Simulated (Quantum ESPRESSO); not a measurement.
# PbF2 (Fluorocronite): zone-centre phonons, part 3 of 4

Which modes does PbF2 (Fluorocronite) have at the zone centre?

Quantum ESPRESSO 7.5; DFT LDA, scalar-relativistic, plane waves, GBRV ultrasoft pseudopotentials.

So far. Step 6 (Zone-centre analysis): The rule also moves an optical mode by 0.6 cm⁻¹. Step 7 (Modes along a direction of q (1 0 0)): The field moves one mode, from 126 to 333 cm⁻¹; the others stay.

The database entry behind the starting cell differs from later determinations by our own check (0.1 to 0.3 % short, probably kX units), so it need not match the best structure at ambient conditions.

## (9) Linear response at Γ, volume × 0.94

It starts from a fresh copy of the ground state of step 8.

Contents of ph.in:

```
phonons
&inputph
   prefix = 'x'
   outdir = './tmp'
   fildyn = 's.dyn'
   tr2_ph = 1.0d-18
   epsil = .true.
/
0.000000000000 0.000000000000 0.000000000000
```

Run with:

```sh
> OMP_NUM_THREADS=1 mpirun -n 4 ph.x -nk 4 -in ph.in > ph.out
```

Log:

```text
[banners, grids, parts of the stress and lines that vanish by symmetry left out]
[banner, memory and clock lines left out]
Program PHONON v.7.5

     ./tmp/x.save/

     IMPORTANT: XC functional enforced from input :
     Exchange-correlation= PZ
                           (   1   1   0   0   0   0   0)
     Any further DFT definition will be discarded
     Please, verify this is what you really want

     G-vector sticks info

     Check: negative core charge=   -0.000002

     negative rho (up, down):  1.498E-02 0.000E+00
     Reading collected, re-writing distributed wavefunctions in ./tmp/

     Number and degeneracy of irreps per q-point
       N         xq(1)         xq(2)         xq(3)   N irreps
       1   0.000000000   0.000000000   0.000000000       3
        3   3   3

     Calculation of q =    0.0000000   0.0000000   0.0000000

     phonons

     bravais-lattice index     =            2
     lattice parameter (alat)  =      10.7463  a.u.
     unit-cell volume          =     310.2513 (a.u.)^3
     number of atoms/cell      =            3
     number of atomic types    =            2
     kinetic-energy cut-off    =      55.0000  Ry
     charge density cut-off    =     440.0000  Ry
     convergence threshold     =      1.0E-18
     beta                      =       0.7000
     number of iterations used =            4
     Exchange-correlation= PZ
                           (   1   1   0   0   0   0   0)

     celldm(1)=   10.74627  celldm(2)=    0.00000  celldm(3)=    0.00000
     celldm(4)=    0.00000  celldm(5)=    0.00000  celldm(6)=    0.00000

     crystal axes: (cart. coord. in units of alat)
               a(1) = ( -0.5000  0.0000  0.5000 )
               a(2) = (  0.0000  0.5000  0.5000 )
               a(3) = ( -0.5000  0.5000  0.0000 )

     reciprocal axes: (cart. coord. in units 2 pi/alat)
               b(1) = ( -1.0000 -1.0000  1.0000 )
               b(2) = (  1.0000  1.0000  1.0000 )
               b(3) = ( -1.0000  1.0000 -1.0000 )

     Atoms inside the unit cell:

     Cartesian axes

     site n.  atom      mass           positions (alat units)
        1  Pb    207.2000   tau(    1) = (    0.00000    0.00000    0.00000  )
        2  F      18.9984   tau(    2) = (   -0.75000    0.75000    0.75000  )
        3  F      18.9984   tau(    3) = (   -0.25000    0.25000    0.25000  )

     Computing dynamical matrix for
                    q = (   0.0000000   0.0000000   0.0000000 )

     49 Sym.Ops. (with q -> -q+G )

     G cutoff = 1287.0892  (  48359 G-vectors)     FFT grid: ( 54, 54, 54)
     G cutoff =  643.5446  (  16961 G-vectors)  smooth grid: ( 36, 36, 36)
     number of k points=    29
                       cart. coord. in units 2pi/alat
        k(    1) = (   0.0000000   0.0000000   0.0000000), wk =   0.0039062
        k(    2) = (  -0.1250000   0.1250000  -0.1250000), wk =   0.0312500
        k(    3) = (  -0.2500000   0.2500000  -0.2500000), wk =   0.0312500
        [... further k-points left out ...]

     PseudoPot. # 1 for Pb read from file:
     ./pseudo/Pb.upf
     Pseudo is Ultrasoft + core correction, Zval = 14.0
     Using radial grid of  899 points,  6 beta functions with:
                l(1) =   0
                l(2) =   0
                l(3) =   1
                l(4) =   1
                l(5) =   2
                l(6) =   2
     Q(r) pseudized with  6 coefficients,  rinner =    1.000   1.000   1.000
                                                       1.000   1.000

     PseudoPot. # 2 for F  read from file:
     ./pseudo/F.upf
     Pseudo is Ultrasoft, Zval =  7.0
     Using radial grid of  799 points,  4 beta functions with:
                l(1) =   0
                l(2) =   0
                l(3) =   1
                l(4) =   1
     Q(r) pseudized with  8 coefficients,  rinner =    0.950   0.950   0.950

     Mode symmetry, O_h (m-3m)  point group:

     Electric field:
     Dielectric constant
     Born effective charges as d Force / d E

     Atomic displacements:
     There are    3 irreducible representations

     Representation     1      3 modes -  To be done

     Representation     2      3 modes -  To be done

     Representation     3      3 modes -  To be done

     Alpha used in Ewald sum =   2.8000

     negative rho (up, down):  1.498E-02 0.000E+00

     Electric Fields Calculation

      iter #   1   av.it.:   6.4
      thresh= 1.000E-02 alpha_mix =  0.700 |ddv_scf|^2 =  5.309E-08

      iter #   2   av.it.:  14.0
      thresh= 2.304E-05 alpha_mix =  0.700 |ddv_scf|^2 =  1.432E-08

      iter #   3   av.it.:  13.5
      thresh= 1.196E-05 alpha_mix =  0.700 |ddv_scf|^2 =  3.060E-11

      iter #   4   av.it.:  13.9
      thresh= 5.532E-07 alpha_mix =  0.700 |ddv_scf|^2 =  2.298E-13

      iter #   5   av.it.:  13.4
      thresh= 4.794E-08 alpha_mix =  0.700 |ddv_scf|^2 =  3.390E-15

      iter #   6   av.it.:  13.6
      thresh= 5.823E-09 alpha_mix =  0.700 |ddv_scf|^2 =  1.584E-17

      iter #   7   av.it.:  14.5
      thresh= 3.980E-10 alpha_mix =  0.700 |ddv_scf|^2 =  3.168E-19

     End of electric fields calculation

          Dielectric constant in cartesian axis

          (       3.529537123      -0.000000000      -0.000000000 )
          (      -0.000000000       3.529537123       0.000000000 )
          (      -0.000000000       0.000000000       3.529537123 )

          Effective charges (d Force / dE) in cartesian axis without acoustic sum rule applied (asr)

           atom    1  Pb    Mean Z*:        3.30330
      Ex  (        3.30330       -0.00000       -0.00000 )
      Ey  (       -0.00000        3.30330        0.00000 )
      Ez  (       -0.00000        0.00000        3.30330 )
           atom    2  F     Mean Z*:       -1.65087
      Ex  (       -1.65087       -0.00000       -0.00000 )
      Ey  (       -0.00000       -1.65087        0.00000 )
      Ez  (        0.00000        0.00000       -1.65087 )
           atom    3  F     Mean Z*:       -1.65087
      Ex  (       -1.65087       -0.00000       -0.00000 )
      Ey  (       -0.00000       -1.65087        0.00000 )
      Ez  (       -0.00000        0.00000       -1.65087 )

          Effective charges Sum: Mean:        0.00156
              0.00156       -0.00000       -0.00000
             -0.00000        0.00156        0.00000
             -0.00000        0.00000        0.00156

          Effective charges (d Force / dE) in cartesian axis with asr applied:
           atom    1  Pb    Mean Z*:        3.30278
      E*x (        3.30278       -0.00000       -0.00000 )
      E*y (       -0.00000        3.30278        0.00000 )
      E*z (       -0.00000        0.00000        3.30278 )
           atom    2  F     Mean Z*:       -1.65139
      E*x (       -1.65139        0.00000        0.00000 )
      E*y (        0.00000       -1.65139        0.00000 )
      E*z (        0.00000        0.00000       -1.65139 )
           atom    3  F     Mean Z*:       -1.65139
      E*x (       -1.65139        0.00000        0.00000 )
      E*y (        0.00000       -1.65139       -0.00000 )
      E*z (        0.00000       -0.00000       -1.65139 )

     Representation #   1 modes #   1   2   3

     Self-consistent Calculation

      iter #   1   av.it.:   5.4
      thresh= 1.000E-02 alpha_mix =  0.700 |ddv_scf|^2 =  4.534E-07

      iter #   2   av.it.:  13.3
      thresh= 6.734E-05 alpha_mix =  0.700 |ddv_scf|^2 =  1.995E-09

      iter #   3   av.it.:  14.5
      thresh= 4.467E-06 alpha_mix =  0.700 |ddv_scf|^2 =  1.006E-11

      iter #   4   av.it.:  15.0
      thresh= 3.172E-07 alpha_mix =  0.700 |ddv_scf|^2 =  4.315E-14

      iter #   5   av.it.:  14.3
      thresh= 2.077E-08 alpha_mix =  0.700 |ddv_scf|^2 =  4.843E-17

      iter #   6   av.it.:  14.8
      thresh= 6.959E-10 alpha_mix =  0.700 |ddv_scf|^2 =  1.438E-18

      iter #   7   av.it.:  15.4
      thresh= 1.199E-10 alpha_mix =  0.700 |ddv_scf|^2 =  6.930E-21

     End of self-consistent calculation

     Convergence has been achieved

     Representation #   2 modes #   4   5   6

     Self-consistent Calculation

[...]
End of self-consistent calculation

     Convergence has been achieved

     Representation #   3 modes #   7   8   9

     Self-consistent Calculation

      iter #   1   av.it.:   6.9
      thresh= 1.000E-02 alpha_mix =  0.700 |ddv_scf|^2 =  9.275E-07

      iter #   2   av.it.:  14.6
      thresh= 9.631E-05 alpha_mix =  0.700 |ddv_scf|^2 =  2.722E-07

      iter #   3   av.it.:  14.1
      thresh= 5.217E-05 alpha_mix =  0.700 |ddv_scf|^2 =  1.932E-10

      iter #   4   av.it.:  14.8
      thresh= 1.390E-06 alpha_mix =  0.700 |ddv_scf|^2 =  4.460E-12

      iter #   5   av.it.:  14.7
      thresh= 2.112E-07 alpha_mix =  0.700 |ddv_scf|^2 =  5.266E-15

      iter #   6   av.it.:  15.1
      thresh= 7.257E-09 alpha_mix =  0.700 |ddv_scf|^2 =  1.180E-16

      iter #   7   av.it.:  15.1
      thresh= 1.086E-09 alpha_mix =  0.700 |ddv_scf|^2 =  4.901E-19

     End of self-consistent calculation

     Convergence has been achieved

     Number of q in the star =    1
     List of q in the star:
          1   0.000000000   0.000000000   0.000000000

          Dielectric constant in cartesian axis

          (       3.529537123      -0.000000000      -0.000000000 )
          (      -0.000000000       3.529537123       0.000000000 )
          (      -0.000000000       0.000000000       3.529537123 )

          Effective charges (d Force / dE) in cartesian axis without acoustic sum rule applied (asr)

           atom    1  Pb    Mean Z*:        3.30330
      Ex  (        3.30330       -0.00000       -0.00000 )
      Ey  (       -0.00000        3.30330        0.00000 )
      Ez  (       -0.00000        0.00000        3.30330 )
           atom    2  F     Mean Z*:       -1.65087
      Ex  (       -1.65087       -0.00000       -0.00000 )
      Ey  (       -0.00000       -1.65087        0.00000 )
      Ez  (        0.00000        0.00000       -1.65087 )
           atom    3  F     Mean Z*:       -1.65087
      Ex  (       -1.65087       -0.00000       -0.00000 )
      Ey  (       -0.00000       -1.65087        0.00000 )
      Ez  (       -0.00000        0.00000       -1.65087 )

          Effective charges Sum: Mean:        0.00156
              0.00156       -0.00000       -0.00000
             -0.00000        0.00156        0.00000
             -0.00000        0.00000        0.00156

          Effective charges (d Force / dE) in cartesian axis with asr applied:
           atom    1  Pb    Mean Z*:        3.30278
      E*x (        3.30278       -0.00000       -0.00000 )
      E*y (       -0.00000        3.30278        0.00000 )
      E*z (       -0.00000        0.00000        3.30278 )
           atom    2  F     Mean Z*:       -1.65139
      E*x (       -1.65139        0.00000        0.00000 )
      E*y (        0.00000       -1.65139        0.00000 )
      E*z (        0.00000        0.00000       -1.65139 )
           atom    3  F     Mean Z*:       -1.65139
      E*x (       -1.65139        0.00000        0.00000 )
      E*y (        0.00000       -1.65139       -0.00000 )
      E*z (        0.00000       -0.00000       -1.65139 )

     Diagonalizing the dynamical matrix

     q = (    0.000000000   0.000000000   0.000000000 )

 **************************************************************************
     freq (    1) =      -0.174775 [THz] =      -5.829879 [cm-1]
     freq (    2) =      -0.174775 [THz] =      -5.829879 [cm-1]
     freq (    3) =      -0.174775 [THz] =      -5.829879 [cm-1]
     freq (    4) =       4.833274 [THz] =     161.220655 [cm-1]
     freq (    5) =       4.833274 [THz] =     161.220655 [cm-1]
     freq (    6) =       4.833274 [THz] =     161.220655 [cm-1]
     freq (    7) =       8.709866 [THz] =     290.529863 [cm-1]
     freq (    8) =       8.709866 [THz] =     290.529863 [cm-1]
     freq (    9) =       8.709866 [THz] =     290.529863 [cm-1]
 **************************************************************************

     Mode symmetry, O_h (m-3m)  point group:

     freq (   1-   3) =         -5.8  [cm-1]   --> T_1u G_15  G_4- I
     freq (   4-   6) =        161.2  [cm-1]   --> T_1u G_15  G_4- I
     freq (   7-   9) =        290.5  [cm-1]   --> T_2g G_25' G_5+ R
```

The job ended after 3.2 min (4 MPI ranks of Arm Neoverse V1, shared host; 13 min of CPU time).

This step gave:

| Quantity | Value |
| --- | --- |
| miss of the charge sum rule | 0.001560 e |
| largest acoustic frequency at the zone centre before the sum rule | -5.83 cm⁻¹ |
| highest optical zone-centre mode (no LO-TO term) | 290.5 cm⁻¹ |
| lowest optical zone-centre mode | 161.2 cm⁻¹ |
| mean high-frequency dielectric constant | 3.530 |
| largest Born charge in size (third of the trace) | 3.303 e |

Born charge (rows field, columns displacement), before the sum rule (e), principal values of the symmetric part by kind of site:

```
atom  atoms with these values    low  middle   high   mean
 Pb1                        1   3.30    3.30   3.30   3.30
  F2                        2  -1.65   -1.65  -1.65  -1.65
```

In full for F2:

```
-1.65  0.00  0.00
 0.00 -1.65  0.00
 0.00  0.00 -1.65
```

High-frequency dielectric tensor:

```
3.53 0.00 0.00
0.00 3.53 0.00
0.00 0.00 3.53
```

The highest optical mode without the LO-TO term lies at 290.5 cm⁻¹, and the lowest at 161.2 cm⁻¹.

## (10) Ground state, volume × 0.97

Contents of scf.in:

```
&control
   calculation = 'scf'
   prefix = 'x'
   outdir = './tmp'
   pseudo_dir = './pseudo'
   tprnfor = .true.
   tstress = .true.
/
&system
   ibrav = 2
   celldm(1) = 10.85939958
   nat = 3
   ntyp = 2
   ecutwfc = 55.0
   ecutrho = 440.0
   occupations = 'fixed'
   nbnd = 16
/
&electrons
   conv_thr = 1.0d-12
   mixing_beta = 0.7
   electron_maxstep = 100
/
ATOMIC_SPECIES
 Pb    207.2000  Pb.upf
 F      18.9984  F.upf
ATOMIC_POSITIONS crystal
 Pb     0.000000000   0.000000000   0.000000000
 F      0.750000000   0.750000000   0.750000000
 F      0.250000000   0.250000000   0.250000000
K_POINTS automatic
 8 8 8 0 0 0
```

Run with:

```sh
> OMP_NUM_THREADS=1 mpirun -n 4 pw.x -nk 4 -in scf.in > scf.out
```

Log:

```text
[banners, grids, parts of the stress and lines that vanish by symmetry left out]
[banner, memory and clock lines left out]
Program PWSCF v.7.5

[...]
kinetic-energy cutoff     =      55.0000  Ry
     charge density cutoff     =     440.0000  Ry
     scf convergence threshold =      1.0E-12
[...]
Exchange-correlation=  SLA  PZ   NOGX NOGC
                           (   1   1   0   0   0   0   0)
[...]
48 Sym. Ops., with inversion, found
[...]
number of k points=    29
[...]
End of self-consistent calculation
[...]
highest occupied, lowest unoccupied level (ev):     6.2407   10.4612
!    total energy              =    -261.33886545 Ry
[...]
convergence has been achieved in  17 iterations
[...]
atom    1 type  1   force =     0.00000000    0.00000000    0.00000000
     atom    2 type  2   force =     0.00000000   -0.00000000   -0.00000000
     atom    3 type  2   force =    -0.00000000    0.00000000    0.00000000
     Total force =     0.000000     Total SCF correction =     0.000000
[...]
total   stress  (Ry/bohr**3)                   (kbar)     P=       29.37
[...]
XML data file, charge density, pseudopotentials, collected wavefunctions
```

Wall time 12 s (4 MPI ranks); 48 s of CPU time.

Read from the output:

```yaml
volume_per_atom: 15.81 Å³
pressure: 2.937 GPa
gap_on_the_k_mesh: 4.220 eV
```

## (11) Zone-centre response, volume × 0.97

It starts from a fresh copy of the ground state of step 10.

ph.in is that of step 9.

Run with:

```sh
> OMP_NUM_THREADS=1 mpirun -n 4 ph.x -nk 4 -in ph.in > ph.out
```

Log:

```text
[banners, grids, parts of the stress and lines that vanish by symmetry left out]
[banner, memory and clock lines left out]
Program PHONON v.7.5

[...]
Exchange-correlation= PZ
                           (   1   1   0   0   0   0   0)
[...]
kinetic-energy cut-off    =      55.0000  Ry
     charge density cut-off    =     440.0000  Ry
     convergence threshold     =      1.0E-18
[...]
Exchange-correlation= PZ
                           (   1   1   0   0   0   0   0)
[...]
q = (   0.0000000   0.0000000   0.0000000 )
     49 Sym.Ops. (with q -> -q+G )
     G cutoff = 1314.3304  (  49805 G-vectors)     FFT grid: ( 54, 54, 54)
     G cutoff =  657.1652  (  17573 G-vectors)  smooth grid: ( 40, 40, 40)
     number of k points=    29
[...]
Mode symmetry, O_h (m-3m)  point group:
[...]
Dielectric constant
[...]
End of electric fields calculation
          Dielectric constant in cartesian axis
[...]
Effective charges Sum: Mean:        0.00159
[...]
Effective charges (d Force / dE) in cartesian axis with asr applied:
           atom    1  Pb    Mean Z*:        3.27166
[...]
atom    2  F     Mean Z*:       -1.63583
[...]
atom    3  F     Mean Z*:       -1.63583
[...]
q = (    0.000000000   0.000000000   0.000000000 )
[...]
freq (    1) =      -0.187316 [THz] =      -6.248194 [cm-1]
     freq (    2) =      -0.187316 [THz] =      -6.248194 [cm-1]
     freq (    3) =      -0.187316 [THz] =      -6.248194 [cm-1]
     freq (    4) =       4.295062 [THz] =     143.267831 [cm-1]
     freq (    5) =       4.295062 [THz] =     143.267831 [cm-1]
     freq (    6) =       4.295062 [THz] =     143.267831 [cm-1]
     freq (    7) =       8.248188 [THz] =     275.129937 [cm-1]
     freq (    8) =       8.248188 [THz] =     275.129937 [cm-1]
     freq (    9) =       8.248188 [THz] =     275.129937 [cm-1]
[...]
Mode symmetry, O_h (m-3m)  point group:
     freq (   1-   3) =         -6.2  [cm-1]   --> T_1u G_15  G_4- I
     freq (   4-   6) =        143.3  [cm-1]   --> T_1u G_15  G_4- I
     freq (   7-   9) =        275.1  [cm-1]   --> T_2g G_25' G_5+ R
```

It took 3.6 min on 4 MPI ranks; 14 min of CPU time.

Read from the output:

```yaml
miss_of_the_charge_sum_rule: 0.001590 e
largest_acoustic_frequency_at_the_zone_centre_before_the_sum_rule: -6.25 cm⁻¹
highest_optical_zone_centre_mode_no_lo_to_term: 275.1 cm⁻¹
lowest_optical_zone_centre_mode: 143.3 cm⁻¹
mean_high_frequency_dielectric_constant: 3.493
largest_born_charge_in_size_third_of_the_trace: 3.272 e
```

Born charge (rows field, columns displacement), before the sum rule (e), principal values of the symmetric part by kind of site:

```
atom  atoms with these values    low  middle   high   mean
 Pb1                        1   3.27    3.27   3.27   3.27
  F2                        2  -1.64   -1.64  -1.64  -1.64
```

In full for F2:

```
-1.64  0.00  0.00
 0.00 -1.64  0.00
 0.00  0.00 -1.64
```

The highest optical mode without the LO-TO term lies at 275.1 cm⁻¹, -15.4 from the run before, and the lowest at 143.3 cm⁻¹.

## (12) Self-consistent run for the response, volume × 1.03

Changes to scf.in since step 10:

```diff
@@ -10,3 +10,3 @@
    ibrav = 2
-   celldm(1) = 10.85939958
+   celldm(1) = 11.07884051
    nat = 3
```

Run with:

```sh
> OMP_NUM_THREADS=1 mpirun -n 4 pw.x -nk 4 -in scf.in > scf.out
```

Log:

```text
[banners, grids, parts of the stress and lines that vanish by symmetry left out]
[banner, memory and clock lines left out]
Program PWSCF v.7.5

[...]
kinetic-energy cutoff     =      55.0000  Ry
     charge density cutoff     =     440.0000  Ry
     scf convergence threshold =      1.0E-12
[...]
Exchange-correlation=  SLA  PZ   NOGX NOGC
                           (   1   1   0   0   0   0   0)
[...]
48 Sym. Ops., with inversion, found
[...]
number of k points=    29
[...]
c_bands:  4 eigenvalues not converged
[...]
End of self-consistent calculation
[...]
highest occupied, lowest unoccupied level (ev):     5.2198    9.4657
!    total energy              =    -261.33907104 Ry
[...]
convergence has been achieved in  16 iterations
[...]
atom    1 type  1   force =     0.00000000    0.00000000   -0.00000000
     atom    2 type  2   force =     0.00000000    0.00000000    0.00000000
     atom    3 type  2   force =     0.00000000    0.00000000    0.00000000
     Total force =     0.000000     Total SCF correction =     0.000000
[...]
total   stress  (Ry/bohr**3)                   (kbar)     P=      -23.93
[...]
XML data file, charge density, pseudopotentials, collected wavefunctions
```

Run time: 13 s. Hardware: 4 MPI ranks.

Numbers from this step:

```yaml
volume_per_atom: 16.79 Å³
pressure: -2.393 GPa
gap_on_the_k_mesh: 4.246 eV
```

(Continued in part 4 of 4.)

[Host names and launcher messages were left out of these logs when they were recorded.]

[Logs are printed without paths, hosts, clocks, repeated set-up lines and the standing remarks that a program may print on its own settings, such as how far it seeks lower states.]

[Hosts, paths, dates, database ids (printed as entryN), source tags and the programs' standing remarks are cut or masked in the printed files.]
